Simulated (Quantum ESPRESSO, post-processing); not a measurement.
# 1T-PbI2, 1 layer, stepped through biaxial strain, part 2 of 2

What law, if any, do the results for 1T-PbI2, 1 layer follow against biaxial strain?

Quantum ESPRESSO 7.5; plane-wave DFT, PBE, GBRV ultrasoft pseudopotentials.

So far. Step 9 (Relaxation with pw.x, 3 %): The relaxation lowers the energy by 6 meV an atom.

**10. Self-consistent run, 3 %**

m7.scf.in

```
&control
  prefix = 'm7.scf'
  outdir = './out'
  pseudo_dir = './pseudo'
  calculation = 'scf'
  tprnfor = .true.
/
&system
  ibrav = 0
  nat = 3
  ntyp = 2
  ecutwfc = 40
  ecutrho = 200
  occupations = 'smearing'
  smearing = 'fd'
  degauss = 0.002
  nbnd = 18
/
&electrons
  conv_thr = 1e-09
  mixing_beta = 0.4
  electron_maxstep = 120
  mixing_mode = 'plain'
/
ATOMIC_SPECIES
  I   126.9045  i_pbe_v1.uspp.F.UPF
  Pb  207.2000  pb_pbe_v1.uspp.F.UPF
CELL_PARAMETERS angstrom
  4.80541430237000 0.00000000000000 0.00000000000000
  -2.40270715067000 4.16161086082000 0.00000000000000
  0.00000000000000 0.00000000000000 16.78885438200000
ATOMIC_POSITIONS crystal
  I   0.666666666700 0.333333333300 0.393832533000
  Pb  0.000000000000 0.000000000000 0.500000000000
  I   0.333333333300 0.666666666700 0.606167467000
K_POINTS automatic
  6 6 1 0 0 0
```

Launch:

```sh
OMP_NUM_THREADS=1 mpirun -n 4 pw.x -nk 2 -in m7.scf.in > m7.scf.out
```

It took 13 s on 4 MPI ranks of AMD EPYC 7R13 (Zen 3), shared host; peak memory 0.63 GiB.

Read from the output:

```
free energy                          : -4021.9214 eV
Fermi energy                         : -1.321 eV
valence top, on the run's zero       : -2.793 eV
conduction bottom, on the run's zero : -0.3979 eV
gap by band count                    : 2.395 eV
```

**11. Relaxation with pw.x, 4 %**

m8.relax.in

```
&control
  prefix = 'm8.relax'
  outdir = './out'
  pseudo_dir = './pseudo'
  nstep = 40
  forc_conv_thr = 0.0003
  calculation = 'relax'
  tstress = .true.
/
&system
  ibrav = 0
  nat = 3
  ntyp = 2
  ecutwfc = 50
  ecutrho = 250
  occupations = 'smearing'
  smearing = 'fd'
  degauss = 0.002
/
&electrons
  conv_thr = 1e-09
  mixing_beta = 0.4
  electron_maxstep = 120
  mixing_mode = 'plain'
/
&ions
/
ATOMIC_SPECIES
  I   126.9045  i_pbe_v1.uspp.F.UPF
  Pb  207.2000  pb_pbe_v1.uspp.F.UPF
CELL_PARAMETERS angstrom
  4.85206881016000 0.00000000000000 0.00000000000000
  -2.42603440456000 4.20201484976000 0.00000000000000
  0.00000000000000 0.00000000000000 16.78885438200000
ATOMIC_POSITIONS crystal
  I   0.666666666700 0.333333333300 0.389090456800
  Pb  0.000000000000 0.000000000000 0.500000000000
  I   0.333333333300 0.666666666700 0.610909543200
K_POINTS automatic
  6 6 1 0 0 0
```

Launch:

```sh
OMP_NUM_THREADS=1 mpirun -n 4 pw.x -nk 2 -in m8.relax.in > m8.relax.out
```

The job ended after 2 min (4 MPI ranks; peak memory 0.86 GiB).

Step by step:

```
step  energy less that of the first step (eV)  largest force (eV/Å)
   1                                   0.0000                0.2864
   2                                  -0.0033                0.2715
   3                                  -0.0067                0.2552
   4                                  -0.0114                0.2301
   5                                  -0.0176                0.1919
   6                                  -0.0247                0.1328
   7                                  -0.0304                0.0418
   8                                  -0.0311                0.0006
```

The atoms that moved most (Å):

```
atom     dx     dy      dz  length
  I1  0.000  0.000   0.106   0.106
  I3  0.000  0.000  -0.106   0.106
```

Final coordinates:

```xyz
3
Lattice="4.8521 0.0000 0.0000 -2.4260 4.2020 0.0000 0.0000 0.0000 16.7889" Properties=species:S:1:pos:R:3
I     2.4260    1.4007    6.6388
Pb    0.0000    0.0000    8.3944
I     0.0000    2.8013   10.1500
```

The relaxation lowers the energy by 10 meV an atom.

This step gave:

* free energy: -4021.9133 eV
* Fermi energy: -1.441 eV

**12. Self-consistent run, 4 %**

m8.scf.in

```
&control
  prefix = 'm8.scf'
  outdir = './out'
  pseudo_dir = './pseudo'
  calculation = 'scf'
  tprnfor = .true.
/
&system
  ibrav = 0
  nat = 3
  ntyp = 2
  ecutwfc = 40
  ecutrho = 200
  occupations = 'smearing'
  smearing = 'fd'
  degauss = 0.002
  nbnd = 18
/
&electrons
  conv_thr = 1e-09
  mixing_beta = 0.4
  electron_maxstep = 120
  mixing_mode = 'plain'
/
ATOMIC_SPECIES
  I   126.9045  i_pbe_v1.uspp.F.UPF
  Pb  207.2000  pb_pbe_v1.uspp.F.UPF
CELL_PARAMETERS angstrom
  4.85206881016000 0.00000000000000 0.00000000000000
  -2.42603440456000 4.20201484976000 0.00000000000000
  0.00000000000000 0.00000000000000 16.78885438200000
ATOMIC_POSITIONS crystal
  I   0.666666666700 0.333333333300 0.395431438800
  Pb  0.000000000000 0.000000000000 0.500000000000
  I   0.333333333300 0.666666666700 0.604568561200
K_POINTS automatic
  6 6 1 0 0 0
```

Launch:

```sh
OMP_NUM_THREADS=1 mpirun -n 4 pw.x -nk 2 -in m8.scf.in > m8.scf.out
```

It took 14 s on 4 MPI ranks; peak memory 0.49 GiB.

This step gave:

```
free energy                          : -4021.9082 eV
Fermi energy                         : -1.439 eV
valence top, on the run's zero       : -2.866 eV
conduction bottom, on the run's zero : -0.5275 eV
gap by band count                    : 2.338 eV
```

**13. The series side by side**

The series in one table, energies over the lowest:

```
biaxial strain  energy (eV)  gap along the path (eV)  upper vacuum level over the valence top of the mesh (eV)  lower vacuum level over that top (eV)
          -4 %       0.0378                    2.675                                                         -                                  6.288
          -3 %       0.0212                    2.629                                                         -                                   6.34
          -2 %       0.0095                    2.589                                                         -                                  6.392
          -1 %       0.0025                    2.553                                                         -                                  6.443
           0 %       0.0000                     2.52                                                         -                                   6.49
           1 %       0.0018                    2.488                                                         -                                  6.526
           2 %       0.0075                    2.456                                                         -                                  6.558
           3 %       0.0171                    2.395                                                     6.561                                  6.561
           4 %       0.0303                    2.338                                                     6.566                                  6.566
```

**14. Worked from the printed numbers**

A parabola through the energies within ±2 % has E = 21.18 eV × ε² -0.048 eV × ε; for the curvature, over A = 18.850 Å² this is 21.18 × 1/18.850 × 16.02 = 18 N/m.

**15. What came out**

| Quantity | Value |
| --- | --- |
| C11 + C12 | 18 N/m |
| gap along the path, at -4 % and at 4 % | 2.68, 2.34 eV |
| lower vacuum level over that top, at -4 % and at 4 % | 6.29, 6.57 eV |

**Reading.** The series holds 9 members; C11 + C12: 18 N/m (PBE, GBRV ultrasoft). The energy is lowest near zero strain. From -4 % to 4 % the gap along the path falls from 2.68 to 2.34 eV. From -4 % to 4 % the lower vacuum level over that top rises from 6.29 to 6.57 eV. Semilocal gaps are too small; the 1×1 cell can't ripple over many cells under compression as a free sheet would. No spin-orbit coupling.

[Logs are printed without paths, hosts, clocks, repeated set-up lines and the standing remarks that a program may print on its own settings, such as how far it seeks lower states.]

[Hosts, paths, dates, database ids (printed as entryN), source tags and the programs' standing remarks are cut or masked in the printed files.]

[Maps of the electrostatic potential energy from the unnamed code leave out the sawtooth potential of an applied field or a dipole correction, so their vacuum need not be flat; planar profiles and work functions include it.]
